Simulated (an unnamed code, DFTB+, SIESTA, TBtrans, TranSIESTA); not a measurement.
# thiophenedithiolate between two C chains: electron transport, part 3 of 7

Which level of theory is enough for the transmission of thiophenedithiolate between two C chains? The current runs along the third cell vector; the first and last atoms are layers of the leads.

SIESTA 5.4.2, TranSIESTA 5.4.2, TBtrans 5.4.2, the unnamed code and DFTB+ 25.1 with libNEGF; PBE, numerical atomic orbitals (DZP), PseudoDojo norm-conserving files converted to PSML; other levels are named step by step (the session's first sound run).

So far, conductance (G₀): step 4 (transmission at zero bias, case PBE, DZP) 0.372. Also open channels of the lead: step 4 2.00.

### 5. The same cell by plane waves

This step: PBE, plane waves with PAW; transmission by layers (unnamed code).

Plane waves have no basis tied to the atoms, so this run checks the orbital bases from outside. It uses PAW potentials and a periodic cell whose end atoms stand for the leads. Level: PBE, plane waves with PAW; transmission by layers.

input.yaml

```yaml
crystal:
  lattice:
    - [14.7455208167, 0.0, 0.0]
    - [0.0, 9.0, 0.0]
    - [0.0, 0.0, 26.7608534283]
  atoms:
    - { symbol: C, position: [0.5, 0.5, 0.0239155303] }
    - { symbol: C, position: [0.5, 0.5, 0.0717465908] }
    - { symbol: C, position: [0.5, 0.5, 0.1195776513] }
    - { symbol: C, position: [0.5, 0.5, 0.1674087118] }
    - { symbol: C, position: [0.5, 0.5, 0.2152397724] }
    - { symbol: C, position: [0.5, 0.5, 0.2630708329] }
    - { symbol: C, position: [0.5, 0.5, 0.3109018934] }
    - { symbol: C, position: [0.5, 0.5, 0.3587329539] }
    - { symbol: S, position: [0.603699946, 0.500000084, 0.3905358251] }
    - { symbol: H, position: [0.77959397, 0.499999686, 0.4505150709] }
    - { symbol: C, position: [0.632286019, 0.500000165, 0.4540595511] }
    - { symbol: C, position: [0.718884491, 0.500000147, 0.4733248669] }
    - { symbol: S, position: [0.551970656, 0.499999654, 0.5000000366] }
    - { symbol: C, position: [0.718884582, 0.499999863, 0.5266751012] }
    - { symbol: C, position: [0.632286107, 0.499999862, 0.5459404793] }
    - { symbol: H, position: [0.779594086, 0.499999756, 0.5494848746] }
    - { symbol: S, position: [0.603700002, 0.499999584, 0.6094642303] }
    - { symbol: C, position: [0.5, 0.5, 0.6412670461] }
    - { symbol: C, position: [0.5, 0.5, 0.6890981066] }
    - { symbol: C, position: [0.5, 0.5, 0.7369291671] }
    - { symbol: C, position: [0.5, 0.5, 0.7847602276] }
    - { symbol: C, position: [0.5, 0.5, 0.8325912882] }
    - { symbol: C, position: [0.5, 0.5, 0.8804223487] }
    - { symbol: C, position: [0.5, 0.5, 0.9282534092] }
    - { symbol: C, position: [0.5, 0.5, 0.9760844697] }
kpoints:
  mp_grid: { grid: [1, 1, 3] }
hamiltonian:
  xc: pbe
scf:
  occupations: { method: fermi_dirac, width: 0.05 }
output:
  transmission:
    leads: [[0, 1]]
    e_range: [-2.0, 2.0]
    de: 0.05
    kmesh: [1, 1]
    reduced_basis: true
  write_potential: true
  write_density: true
  volumetric_format: npy
```

On the command line:

```
> dft run input.yaml --threads 2 --pin off --max-ram 4096MiB --backend cpu --events-out ev --progress --plain --runs-dir out
```

Numbers of over 12 decimals in the logs are rounded to 6 here.

The program printed:

```text
Warning: the atoms were moved onto the symmetric positions of the space group found under crystal.symmetry.tolerance 1.0e-5 (fractional; no operation is sought that the atoms, as they stand in a round, miss by more than twice it, and no atom is moved by as much as it), and the run uses the moved positions. Before a round's move an operation carried an atom to 6.62e-6 Å from where it should land, the largest such dist [...]
Engine: dft, x86_64-unknown-linux-gnu
Pseudopotentials: kind: paw
Pseudopotential: C, paw, valence charge 4, recommended cutoff 420 eV (normal), C.paw
Pseudopotential: S, paw, valence charge 6, recommended cutoff 420 eV (normal), S.paw
Pseudopotential: H, paw, valence charge 1, recommended cutoff 420 eV (normal), H.paw
Functional definition: PBE
  parameter kappa = 0.804
  parameter beta = 0.066725
  exchange = pbe_x(kappa = kappa, mu = beta*pi^2/3)
  correlation = pbe_c(beta = beta)
Crystal: 25 atoms, lattice volume = 3551.424 Å³
Basis set: ecut = 420 eV, 69331 PW (Γ)
Bands: 75, of which v1, the nominal top of the filled ones, is band 50 counted from 1 (49 counted from 0)
Symmetry: 4 space group operations
Space group: Pmm2 (ITA 25), of the structure as read, at distance tolerance 1.5e-4 Å
k-points: 2 of 3
Non-local potential: C, projectors of the file, l = 0: 2, l = 1: 2, l = 2: 1
Non-local potential: S, projectors of the file, l = 0: 2, l = 1: 2, l = 2: 2
Non-local potential: H, projectors of the file, l = 0: 2, l = 1: 1
PAW form: soft (Blöchl's): semilocal exchange-correlation on the pseudo side does not see the compensation charge
PAW one-centre angular grid: C, 110 points (default); XC on 64 Gauss nodes
PAW one-centre angular grid: S, 110 points (default); XC on 64 Gauss nodes
PAW one-centre angular grid: H, 110 points (default); XC on 64 Gauss nodes
Initial density: superposition of atomic densities (neutral atoms: chi_scale 0, normalization atom), corrected by the library's trained network
Initial wavefunctions: pseudopotential atomic-orbital guess
Functional: x = pbe(κ = 0.804, μ = 0.219515), c = pbe(β = 0.066725)
SCF iter   1: F=—  HF=-7735.859496 eV  |F-HF|=—  |Δ(HF+E_count)|=         —  Δρ=2.64e-3  dr2=5.16e-1  ethr=1.77e-3  ⟨swp⟩=8.0  Hψ=834  notcnv=0  defer=29
preconditioner: auto → LDOS  [insulator: Δε(μ)=0.295 eV  Ē_g=9.653 eV  σ=0.050 eV  W_gap=0.67  n_scr=210 (ndim 8)  ℏωp=5.4 eV  f_vac=0.828  D(μ)=10.12/eV (n_scr^D=18)  ε∞_Penn≈1.3  β→1.0]
SCF iter   2: F=—  HF=-7735.835702 eV  |F-HF|=—  |Δ(HF+E_count)|=   2.38e-2  Δρ=1.58e-3  dr2=1.47e-1  ethr=5.16e-4  ⟨swp⟩=3.0  Hψ=252  notcnv=0  defer=36
SCF iter   3: F=—  HF=-7735.815615 eV  |F-HF|=—  |Δ(HF+E_count)|=   2.01e-2  Δρ=7.04e-4  dr2=4.24e-2  ethr=1.47e-4  ⟨swp⟩=3.0  Hψ=230  notcnv=0  defer=36
SCF iter   4: F=—  HF=-7735.810433 eV  |F-HF|=—  |Δ(HF+E_count)|=   5.18e-3  Δρ=3.13e-4  dr2=1.10e-2  ethr=4.24e-5  ⟨swp⟩=2.0  Hψ=196  notcnv=0  defer=36
SCF iter   5: F=—  HF=-7735.809949 eV  |F-HF|=—  |Δ(HF+E_count)|=   4.83e-4  Δρ=1.36e-4  dr2=2.22e-3  ethr=1.10e-5  ⟨swp⟩=1.0  Hψ=114  notcnv=0  defer=36
SCF iter   6: F=—  HF=-7735.809961 eV  |F-HF|=—  |Δ(HF+E_count)|=   1.13e-5  Δρ=6.44e-5  dr2=2.99e-4  ethr=2.22e-6  ⟨swp⟩=2.0  Hψ=157  notcnv=0  defer=36
SCF iter   7: F=—  HF=-7735.810005 eV  |F-HF|=—  |Δ(HF+E_count)|=   4.46e-5  Δρ=2.85e-5  dr2=5.37e-5  ethr=2.99e-7  ⟨swp⟩=2.0  Hψ=189  notcnv=0  defer=36
SCF iter   8: F=—  HF=-7735.809936 eV  |F-HF|=—  |Δ(HF+E_count)|=   6.92e-5  Δρ=1.30e-5  dr2=8.98e-6  ethr=5.37e-8  ⟨swp⟩=3.0  Hψ=199  notcnv=0  defer=36
SCF iter   9: F=—  HF=-7735.809953 eV  |F-HF|=—  |Δ(HF+E_count)|=   1.66e-5  Δρ=5.60e-6  dr2=2.25e-6  ethr=8.98e-9  ⟨swp⟩=2.5  Hψ=187  notcnv=0  defer=36
SCF iter  10: F=—  HF=-7735.809954 eV  |F-HF|=—  |Δ(HF+E_count)|=   1.68e-6  Δρ=1.98e-6  dr2=2.22e-7  ethr=2.25e-9  ⟨swp⟩=2.0  Hψ=173  notcnv=0  defer=36
SCF iter  11: F=-7735.809956 eV  HF=-7735.809955 eV  |F-HF|=2.77e-7  |Δ(HF+E_count)|=   9.30e-7  Δρ=7.00e-7  dr2=2.51e-8  ethr=1.00e-10  ⟨swp⟩=30.5  Hψ=1308  notcnv=0
SCF 1 converged in 11 iterations: F = -7735.809956 eV  dr2 = 2.51e-8
[...]
WARN: The output density's exchange-correlation potential varies sharply where the density is thin. Do not read a vacuum level from v_tot or v_xc, or from such a field of the output density. On a cell that repeats whose density bears no net charge and no dipole along the vacuum's axis use v_es (v_loc + v_h of the components); under efield.dipole_correction with no amplitude use v_es + v_field, which holds any externa [...]
SCF converged after 11 iterations
Free energy (F): -7735.809956 eV
Harris-Foulkes:  -7735.809955 eV  (|F-HF|=2.77e-7)
Internal energy: -7735.731848 eV  (E = F + TS)
E sigma→0 (E₀):  -7735.770902 eV
Entropy (-TS):   -0.078108 eV (-3.124 meV/atom)
Fermi energy:    -4.184292 eV
--- Per-component energies (eV) ---
  E_band       = -1236.943011
  E_kinetic    = 2119.888239
  E_local      = -16512.618316  (includes V_loc(G=0)·N_el)
  E_nonlocal   = 644.510704
  E_hartree    = 7051.076342
  E_xc         = -1243.815991
  E_vxc        = -1438.417538  (∫ρ·V_xc dr)
  E_paw        = -3789.182098  (= ΣΔE_a)
  E_vpaw       = -152.459061  (= ΣTr[D̂ρ^β])
  E_aug_tail   = -0.002544  (compensation charges beyond the density's cutoff)
  E_ewald      = 3994.411817
  E_smearing   = -0.078108  (= −TS)
  E_closure    = 0.000000  (closes the sum)
  Σ components = -7735.809956   (vs F -7735.809956, Δ=0.00e0)
--- Band table (eV) ---
  k-point 0: bands = [... 46 lower, -5.4941, -5.4751, -5.0239, -4.1483, -4.1262, -3.5058, -3.1050, -2.1140, ... 21 higher]
  k-point 1: bands = [... 46 lower, -5.8828, -5.0699, -5.0000, -4.4243, -4.1225, -3.2977, -3.0700, -2.2989, ... 21 higher]
Error: transmission: the layers need 3.51 GiB and 3.42 GiB are left: raise the memory limit; a lower cutoff, a narrower range of energies or a smaller cross-section takes less, and so, most of all in a narrow cell, do fewer energies or wavevectors
```

Wall time 2.3 min (2 threads of Intel Xeon Platinum 8559C (Emerald Rapids), shared host); peak memory 2.9 GiB.

The run ended with an error.

The program's message: “Error: transmission: the layers need 3.51 GiB and 3.42 GiB are left: raise the memory limit; a lower cutoff, a narrower range of energies or a smaller cross-section takes less, and so, most of all in …”

[end of part 3 of 7]

[Logs are printed without paths, hosts, clocks, repeated set-up lines and the standing remarks that a program may print on its own settings, such as how far it seeks lower states.]

[Hosts, paths, dates, database ids (printed as entryN), source tags and the programs' standing remarks are cut or masked in the printed files.]

[The hand estimate by Mott's formula is printed only where it lies within 25 % of the full integral.]
